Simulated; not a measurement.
# From PBE to G0W0: PtSe2/PtSe2 (aligned bilayer), part 2 of 2

How far does one-shot GW move the PBE gap of PtSe2/PtSe2 (aligned bilayer)?

PBE, then G0W0 on it, plane waves, PAW. Known limits of the many-body steps: finite bands, screening cutoff and k mesh; no spin-orbit coupling in G0W0; no spin polarisation.

So far. Step 3 (The PBE band structure): Over mesh and path the gap is 0.632 eV, from k = (0.067, 0.067, 0.000) to k = (0.250, 0.000, 0.000). The least direct gap found is 1.071 eV, at k = (0.200, 0.000, 0.000). On the 6×6×1 mesh alone the same run gives 0.937 eV, so that mesh misses an edge of PBE: 0.937 − 0.632 = +0.305 eV.

In doubt: masses and optical values from hybrid runs of this build are listed as unsure (in some of the runs), which bears on the screening that GW takes from such a start.

**4. The quasiparticle correction**

G0W0 replaces the xc potential by a self-energy built once from the orbitals of the start. Levels are corrected in the window of bands that the input names, at points of the mesh.

This step: G0W0 on PBE, plane waves, PAW; PAW set soft_1.

input.yaml reads:

```yaml
crystal:
  lattice:
    - [3.74, 0.0, 0.0]
    - [-1.87, 3.2389350102, 0.0]
    - [0.0, 0.0, 39.5]
  atoms:
    - { symbol: Pt, position: [0.0, 0.0, 0.4300956978] }
    - { symbol: Se, position: [0.3333333333, 0.6666666667, 0.4630343396] }
    - { symbol: Se, position: [0.6666666667, 0.3333333333, 0.3969395353] }
    - { symbol: Pt, position: [0.3333333333, 0.6666666667, 0.5699043022] }
    - { symbol: Se, position: [0.6666666667, 0.3333333333, 0.6030604647] }
    - { symbol: Se, position: [0.0, 0.0, 0.5369656604] }
  periodic: [true, true, false]
kpoints:
  mp_grid: { grid: [6, 6, 1] }
hamiltonian:
  xc: pbe
  pseudopotentials: { kind: paw, paw: { folder: soft_1 } }
scf:
  occupations: { method: fixed }
  convergence: { dr2_threshold: 1.0e-10 }
gw:
  n_empty_bands: 274
  ecut_chi: 52.0
  qp_bands: [v2, c2]
  qp_kpoints: band_edges
  screening: { model: contour_deformation }
```

The run is started by

```console
dft run input.yaml --threads 32 --pin off --max-ram 82944MiB --backend cuda --events-out ev --progress --plain --runs-dir out --devices 1 --max-vram 78GiB
```

Numbers of over 12 decimals in the logs are rounded to 6 here.

The program printed:

```text
GPUs: using 1 of 1 available (devices: 1).
[...]
Crystal: 6 atoms, lattice volume = 478.488 Å³
Basis set: ecut = 420 eV, 9409 PW (Γ)
Bands: 60, of which v1, the nominal top of the filled ones, is band 50 counted from 1 (49 counted from 0)
Symmetry: 12 space group operations
[...]
k-points: 7 of 36
[...]
SCF iter   1: F=—  HF=-46929.683510 eV  |F-HF|=—  |Δ(HF+E_count)|=         —  Δρ=4.11e-2  dr2=8.94e0  ethr=3.10e-3  ⟨swp⟩=6.1  Hψ=1574  notcnv=0  defer=47
[...]
SCF iter   6: F=—  HF=-46928.079593 eV  |F-HF|=—  |Δ(HF+E_count)|=   1.02e-3  Δρ=2.56e-4  dr2=2.77e-4  ethr=9.93e-6  ⟨swp⟩=3.1  Hψ=744  notcnv=0  defer=55
[...]
SCF iter  13: F=—  HF=-46928.079807 eV  |F-HF|=—  |Δ(HF+E_count)|=  7.79e-10  Δρ=1.34e-7  dr2=1.23e-10  ethr=4.69e-12  ⟨swp⟩=2.3  Hψ=515  notcnv=0  defer=55
[...]
SCF iter  15: F=-46928.079807 eV  HF=-46928.079807 eV  |F-HF|=4.37e-10  |Δ(HF+E_count)|=  3.27e-10  Δρ=1.70e-8  dr2=1.75e-12  ethr=1.00e-12  ⟨swp⟩=2.6  Hψ=772  notcnv=0
SCF 1 converged in 15 iterations: F = -46928.079807 eV  dr2 = 1.75e-12
[...]
NSCF: frozen V_eff on 7 k-points
the band table was solved once the SCF had ended and its energy, with any forces and stress, was formed, with the checks that follow a solve (2122 applications of the Hamiltonian). They found nothing against the state; the energy, forces and stress were not computed again (output.eigenvalues in the input reference)
[...]
G₀W₀ screening: q 1/7
[... further progress lines ...]
SCF converged after 15 iterations
Free energy (F): -46928.079807 eV
[...]
Internal energy: -46928.079807 eV  (E = F + TS)
E sigma→0 (E₀):  -46928.079807 eV
Fermi energy:    -5.233398 eV
[...]
--- Band table (eV; the first three rows and the last of 7) ---
  k-point 0: bands = [... 46 lower, -5.8349, -5.6921, -5.6921, -5.4863, -2.8478, -2.8478, -2.7213, -2.7213, ... 2 higher]
  k-point 1: bands = [... 46 lower, -5.9165, -5.8766, -5.7512, -5.2334, -4.1249, -3.8309, -3.1989, -2.9889, ... 2 higher]
  k-point 2: bands = [... 46 lower, -6.6730, -6.5180, -6.4628, -6.0713, -4.2025, -3.5029, -3.2924, -2.9840, ... 2 higher]
  k-point 6: bands = [... 46 lower, -6.7428, -6.6488, -6.6374, -6.6374, -4.2959, -3.9352, -3.9352, -3.5708, ... 4 higher]
  ° read free of the cell's end (the report's vacuum.weakly_bound_levels)
  °? not known for the slab's own: over its row's bound_up_to_ev there, or no deeper under its free states than its continued_xc_part_ev in size
--- G₀W₀: contour deformation, 7 samples at zero and on the imaginary axis and 1 off it, 36 q-points, 274 empty bands' worth ---
  eigenvalues of the whole cell's RPA ε∞ on this k-mesh (on a slab, of 1 + 4πα/V) = 1.2464, 6.4132, 6.4132; static W/v taken at q = 0 is 0.329590
  gw.qp_kpoints: band_edges: 6 of 7 stored k-points solved, in 1 pass; an edge of the gap read off the rows below is read off those points alone
    valence top: of the k-points left out ik 3 came nearest to being solved in a further pass, in band 50 (counted from 1, as in the quasiparticle table): it holds the edge there only if its correction is more favourable than any solved in that band by at least 1.612 eV; those differ by 0.102 eV
    conduction bottom: of the k-points left out ik 3 came nearest to being solved in a further pass, in band 51 (counted from 1, as in the quasiparticle table): it holds the edge there only if its correction is more favourable than any solved in that band by at least 0.699 eV; those differ by 0.119 eV
    ik  band        ε_KS         Σx   Σc(E_QP)       V_xc       Z   E_QP_lin       E_QP  E_QP is
     0    49     -5.6921   -17.6715     1.6167   -16.1032  0.7175    -5.6437    -5.6436  root
     0    50     -5.4863   -16.5219     1.3443   -15.2038  0.7154    -5.4602    -5.4602  root
     0    51     -2.8478   -17.0962    -2.6965   -20.5156  0.6876    -2.0928    -2.1249  root
     0    52     -2.8478   -17.0962    -2.6965   -20.5156  0.6876    -2.0928    -2.1249  root
     1    49     -5.7512   -19.4876     2.0344   -17.5035  0.7171    -5.7010    -5.7009  root
     1    50     -5.2334   -18.9181     1.6656   -17.3475  0.7192    -5.1387    -5.1384  root
     1    51     -4.1249   -16.1887    -2.2538   -19.0721  0.7259    -3.4768    -3.4954  root
     1    52     -3.8309   -16.2705    -2.3732   -19.2954  0.7180    -3.1536    -3.1791  root
     2    49     -6.4628   -21.0382     2.7936   -18.2221  0.6901    -6.4854    -6.4853  root
     2    50     -6.0713   -19.6055     2.3435   -17.2550  0.7036    -6.0784    -6.0784  root
     2    51     -4.2025   -16.9309    -2.3098   -19.9049  0.7209    -3.5172    -3.5383  root
     2    52     -3.5029   -16.2274    -2.6858   -19.5866  0.6965    -2.8063    -2.8296  root
     4    49     -5.8241   -18.4675     2.0202   -16.4327  0.7089    -5.8387    -5.8387  root
     4    50     -5.6478   -20.3463     2.1935   -18.2080  0.7144    -5.5928    -5.5926  root
     4    51     -4.1691   -15.4762    -2.4135   -18.5014  0.7232    -3.5398    -3.5573  root
     4    52     -4.0553   -16.5033    -2.4979   -19.6921  0.7196    -3.3398    -3.3644  root
     5    49     -6.3864   -22.7437     3.0674   -19.6836  0.6977    -6.3791    -6.3791  root
     5    50     -6.2678   -21.6150     2.8022   -18.8167  0.7029    -6.2639    -6.2639  root
     5    51     -4.1914   -15.7533    -2.4135   -18.7780  0.7215    -3.5626    -3.5801  root
     5    52     -3.7188   -16.4678    -2.8009   -19.9717  0.7082    -2.9860    -3.0159  root
     6    49     -6.6374   -24.7721     3.6180   -21.1786  0.6936    -6.6129    -6.6128  root
     6    50     -6.6374   -24.7721     3.6180   -21.1786  0.6936    -6.6129    -6.6128  root
     6    51     -4.2959   -15.3204    -2.5604   -18.4845  0.7218    -3.6757    -3.6923  root
     6    52     -3.9352   -15.9029    -2.7156   -19.2892  0.7128    -3.2377    -3.2645  root
```

It took 7.8 s on 1 × NVIDIA GB200 (shared by 2 runs) with 32 threads of Arm Neoverse V2, shared host; peak memory 1.6 GiB.

Numbers from this step:

| Property | Result |
| --- | --- |
| bands summed | 324 |
| plane waves in the screening matrix | 395 |
| q-points in the mesh | 36 |
| G0W0 gap over the corrected points | 1.446 eV |
| k of the valence top | 0, 0.1667, 0 |
| k of the conduction bottom | 0.3333, 0.3333, 0 |
| starting gap on the mesh | 0.9375 eV |
| Z at the valence top | 0.7192 |
| Z at the conduction bottom | 0.7218 |
| least direct G0W0 gap over the corrected points | 1.643 eV |

Over 6 of 7 irreducible mesh points the G0W0 gap is 1.446 eV, from k = (0.000, 0.167, 0.000) to k = (0.333, 0.333, 0.000). The PBE gap of this run on the mesh is 0.937 eV. The two states that bound the G0W0 gap lie that far apart at the start, so the correction of the gap is 1.446 − 0.937 = +0.509 eV.

Labels follow the order of the start: v1 is the top filled band, c1 the lowest empty one; levels that stay degenerate share a row, the window can cut a multiplet, doubted levels are not marked in this list, bands outside the window were not corrected, and the list may be a part of the corrected levels. The levels before and after the correction (eV, zero at the valence-band top of each column):

|  | conduction bottom | valence top |
| --- | --- | --- |
| Kohn-Sham | 0.94 | 0.00 |
| G0W0 | 1.45 | 0.00 |

|  | level | occupation | energy (eV) |
| --- | --- | --- | --- |
| Kohn-Sham | (0 0.167 0) v2 | 2 | -0.518 |
| Kohn-Sham | (0 0.167 0) v1 | 2 | 0.000 |
| Kohn-Sham | (0 0.167 0) c1 | 0 | 1.108 |
| Kohn-Sham | (0 0.167 0) c2 | 0 | 1.403 |
| Kohn-Sham | (0.333 0.333 0) v2-v1 | 2 | -1.404 |
| Kohn-Sham | (0.333 0.333 0) c1 | 0 | 0.937 |
| Kohn-Sham | (0.333 0.333 0) c2 | 0 | 1.298 |
| G0W0 | (0 0.167 0) v2 | 2 | -0.562 |
| G0W0 | (0 0.167 0) v1 | 2 | 0.000 |
| G0W0 | (0 0.167 0) c1 | 0 | 1.643 |
| G0W0 | (0 0.167 0) c2 | 0 | 1.959 |
| G0W0 | (0.333 0.333 0) v2-v1 | 2 | -1.474 |
| G0W0 | (0.333 0.333 0) c1 | 0 | 1.446 |
| G0W0 | (0.333 0.333 0) c2 | 0 | 1.874 |

The parts of the quasiparticle energy for the two states that bound the G0W0 gap, in eV on the run's own scale (QP = start + Σx + Σc − Vxc, with Σc at the quasiparticle energy):

| edge | k | band | start | Σx | Σc | Vxc | Z | QP |
| --- | --- | --- | --- | --- | --- | --- | --- | --- |
| valence top | (0.000, 0.167, 0.000) | 50 | −5.233 | −18.918 | 1.666 | −17.348 | 0.719 | −5.138 |
| conduction bottom | (0.333, 0.333, 0.000) | 51 | −4.296 | −15.320 | −2.560 | −18.485 | 0.722 | −3.692 |

**5. Spin-orbit coupling**

This run has two-component orbitals with spin-orbit coupling.

This step: DFT, PBE with spin-orbit coupling, plane waves, PAW; PAW set soft_1.

Changes to input.yaml since step 4:

```diff
@@ -15,13 +15,23 @@
   mp_grid: { grid: [6, 6, 1] }
+  band_path:
+    path:
+      - [0.0, 0.0, 0.0]
+      - [0.5, 0.0, 0.0]
+      - [0.3333333333, 0.3333333333, 0.0]
+      - [0.0666666667, 0.0666666667, 0.0]
+      - [0.25, 0.0, 0.0]
+      - [0.2, 0.0, 0.0]
+    npoints: 1
 hamiltonian:
   xc: pbe
-  pseudopotentials: { kind: paw, paw: { folder: soft_1 } }
+  pseudopotentials: { kind: paw_fr, paw: { folder: soft_1 } }
 scf:
-  occupations: { method: fixed }
-  convergence: { dr2_threshold: 1.0e-10 }
-gw:
-  n_empty_bands: 274
-  ecut_chi: 52.0
-  qp_bands: [v2, c2]
-  qp_kpoints: band_edges
-  screening: { model: contour_deformation }
+  occupations: { method: fermi_dirac, width: 0.02 }
+  n_extra_bands: 12
+magnetization:
+  noncollinear: true
+  spin_orbit: true
+output:
+  eigenvalues: true
+  forces: true
+  stress: true
```

The program printed:

```text
[...]
GPUs: using 1 of 1 available (devices: 1).
[...]
non-collinear run that drives no moment, with spin-orbit: no starting moment large enough to seed its density (crystal.atoms[].spin), no starting occupations that ask for one, no magnetisation constraint and no magnetic field, so the semilocal B_xc is pinned to zero
[...]
Crystal: 6 atoms, lattice volume = 478.488 Å³
Basis set: ecut = 420 eV, 9409 PW (Γ), exchange–correlation on 50×50×540 points (8 copies of the dense FFT grid, shifted against one another)
Bands: 112, of which v1, the nominal top of the filled ones, is band 100 counted from 1 (99 counted from 0)
Symmetry: 12 space group operations + 12 with time reversal
[...]
k-points: 7 of 36
Projection manifold: j_resolved (fully-relativistic pseudo-atomic orbitals)
[...]
SCF iter   1: F=—  HF=-46999.911752 eV  |F-HF|=—  |Δ(HF+E_count)|=         —  Δρ=4.28e-2  dr2=1.02e1  dr2_m=0.00e0 (ungated)  ethr=3.10e-3  |M|=0.00e0 ∫|m|=0.00e0 μB  |m|>n=0.0e0 m-floor=0.0e0 τ_xc=0.0e0  β_m=0.30  ⟨swp⟩=15.3  Hψ=2600  notcnv=0
[...]
spin=Noncollinear: Resta preconditioning applied to the charge; magnetization (m_x, m_y, m_z) channels mix plain (no charge-response kernel on spin).
SCF iter   2: F=—  HF=-46998.132379 eV  |F-HF|=—  |Δ(HF+E_count)|=    1.78e0  Δρ=1.52e-2  dr2=4.93e-1  dr2_m=0.00e0 (ungated)  ethr=3.10e-3  |M|=0.00e0 ∫|m|=0.00e0 μB  |m|>n=0.0e0 m-floor=0.0e0 τ_xc=0.0e0  β_m=0.31  ⟨swp⟩=3.4  Hψ=969  notcnv=0  defer=28
[...]
SCF iter   6: F=—  HF=-46998.056599 eV  |F-HF|=—  |Δ(HF+E_count)|=   2.47e-4  Δρ=2.70e-4  dr2=6.03e-4  dr2_m=0.00e0 (ungated)  ethr=9.19e-6  |M|=0.00e0 ∫|m|=0.00e0 μB  |m|>n=0.0e0 m-floor=0.0e0 τ_xc=0.0e0  β_m=0.64  ⟨swp⟩=3.0  Hψ=646  notcnv=0  defer=28
[...]
SCF 1 converged in 10 iterations: F = -46998.055495 eV  dr2 = 2.31e-8
[...]
SCF converged after 10 iterations
[...]
--- Band table (eV; the first three rows and the last of 7) ---
[...]
```

Elapsed: 2.3 s, on 1 × NVIDIA GB200 (shared by 2 runs) with 32 threads; peak memory 1.3 GiB.

Numbers from this step:

| Item | Value |
| --- | --- |
| gap | 0.6184 eV |
| valence top at | k = (0.067, 0.067, 0.000) |
| conduction bottom at | k = (0.250, 0.000, 0.000) |
| least direct gap | 1.012 eV |
| cell height | 39.5 Å |
| thickness between outer atoms | 8.142 Å |
| ionisation potential (top face) | 5.103 eV |
| electron affinity (top face) | 4.485 eV |

Over mesh and listed points the gap is 0.618 eV, from k = (0.067, 0.067, 0.000) to k = (0.250, 0.000, 0.000). The least direct gap found is 1.012 eV, at k = (0.200, 0.000, 0.000). On the 6×6×1 mesh alone the same run gives 0.901 eV, so that mesh misses an edge of PBE+SOC: 0.901 − 0.618 = +0.283 eV. PBE+SOC against PBE: 0.618 − 0.632 = −0.014 eV, with the same mesh, set of files (read in its fully relativistic form for the spin-orbit run) and cutoff, and both edges at the same k points. The spin-orbit run sees mesh and listed points alone, so its gap is an upper bound: the coupling can move an edge off these points, and the change over the zone, its sign included where it is small, is not known.

**6. Side by side**

Each gap is the least one over the points named; times are wall times on shared hosts, not benchmarks. A G0W0 time includes the run's own self-consistent start. Runs with listed points see these and the mesh alone, so an edge that moves elsewhere is missed.

| level | mesh | files, cutoff | bands summed, screening | points | gap (eV) | valence top | conduction bottom | least direct gap (eV) | time |
| --- | --- | --- | --- | --- | --- | --- | --- | --- | --- |
| PBE | 6×6×1 | soft_1 PAW, 420 eV | - | mesh and path | 0.632 | (0.067, 0.067, 0.000) | (0.250, 0.000, 0.000) | 1.071 | 1.7 s |
| PBE+SOC | 6×6×1 | soft_1 PAW, 420 eV | - | mesh and listed points | 0.618 | (0.067, 0.067, 0.000) | (0.250, 0.000, 0.000) | 1.012 | 2.3 s |
| G0W0@PBE | 6×6×1 | soft_1 PAW, 420 eV | 324, 52 eV | 6 of 7 irreducible mesh points | 1.446 | (0.000, 0.167, 0.000) | (0.333, 0.333, 0.000) | 1.643 | 7.8 s |

**7. Results**

```json
{"PBE gap over mesh and path": "0.632 eV, from k = (0.067, 0.067, 0.000) to k = (0.250, 0.000, 0.000)", "G0W0@PBE gap over 6 of 7 irreducible mesh points": "1.446 eV, from k = (0.000, 0.167, 0.000) to k = (0.333, 0.333, 0.000)", "PBE+SOC gap over mesh and listed points": "0.618 eV", "GW settings": "6×6×1 mesh, 274 empty bands, screening to 52 eV, PAW set soft_1 files", "known limits": "finite bands, screening cutoff and k mesh; no spin-orbit coupling in G0W0; no spin polarisation"}
```

**Reading.** Over 6 of 7 irreducible mesh points the G0W0 gap is 1.446 eV, from k = (0.000, 0.167, 0.000) to k = (0.333, 0.333, 0.000). The PBE gap of this run on the mesh is 0.937 eV. The two states that bound the G0W0 gap lie that far apart at the start, so the correction of the gap is 1.446 − 0.937 = +0.509 eV. The valence state moves by −5.138 − (−5.233) = +0.095 eV and the conduction state by −3.692 − (−4.296) = +0.604 eV, on the run's own scale; how far single levels stand from their limit in bands is not shown. Over mesh and path, PBE puts the valence top at k = (0.067, 0.067, 0.000) and conduction bottom at k = (0.250, 0.000, 0.000), where no G0W0 correction was computed. The G0W0 gap over the whole zone is therefore not known from this run; at its settings it can only be equal to or under the 1.446 eV found, and no correction is carried over from another point. For the start itself the gap is 0.632 eV over mesh and path and 0.937 eV on the mesh of the G0W0 run. No second run with other bands and screening cutoff is shown, so the distance to the basis limit is not known. G0W0 on other starts in this series, not shown as steps and not all at these settings: 1.758 eV on HSE06 (6×6×1, soft_1 PAW, 177 bands, 31 eV). PBE+SOC against PBE: 0.618 − 0.632 = −0.014 eV, with the same mesh, set of files (read in its fully relativistic form for the spin-orbit run) and cutoff, and both edges at the same k points. The spin-orbit run sees mesh and listed points alone, so its gap is an upper bound: the coupling can move an edge off these points, and the change over the zone, its sign included where it is small, is not known. What spin-orbit coupling does to the G0W0 levels was not computed, so no sum with the G0W0 gap is formed. The G0W0 runs are scalar-relativistic. The runs have no spin polarisation, and the cell holds Pt; whether a magnetic state lies lower is not shown here. Where d states form a band edge, one-shot GW is known to depend on its start; the orbital character of the edges was not analysed here. No pair of G0W0 runs that differ in the mesh alone is shown (6×6×1 is a supercell whose nearest images lie 22 Å apart), so the error from the mesh is not known here. G0W0 is shown with one set of atomic data (soft_1 PAW), so the error from the files is not known here.

[Paths, hosts, dates, memory and timing lines, banners, echoed tables and standing remarks are left out of the program output.]

[Logs are printed without paths, hosts, clocks, repeated set-up lines and the standing remarks that a program may print on its own settings, such as how far it seeks lower states.]

[Runs of the session that timed out or met a known fault of the program may be left out.]

[Cells called generated may have been cut or substituted from an entry of the Crystallography Open Database or the Materials Project.]

[Hosts, paths, dates, database ids (printed as entryN), source tags and the programs' standing remarks are cut or masked in the printed files.]
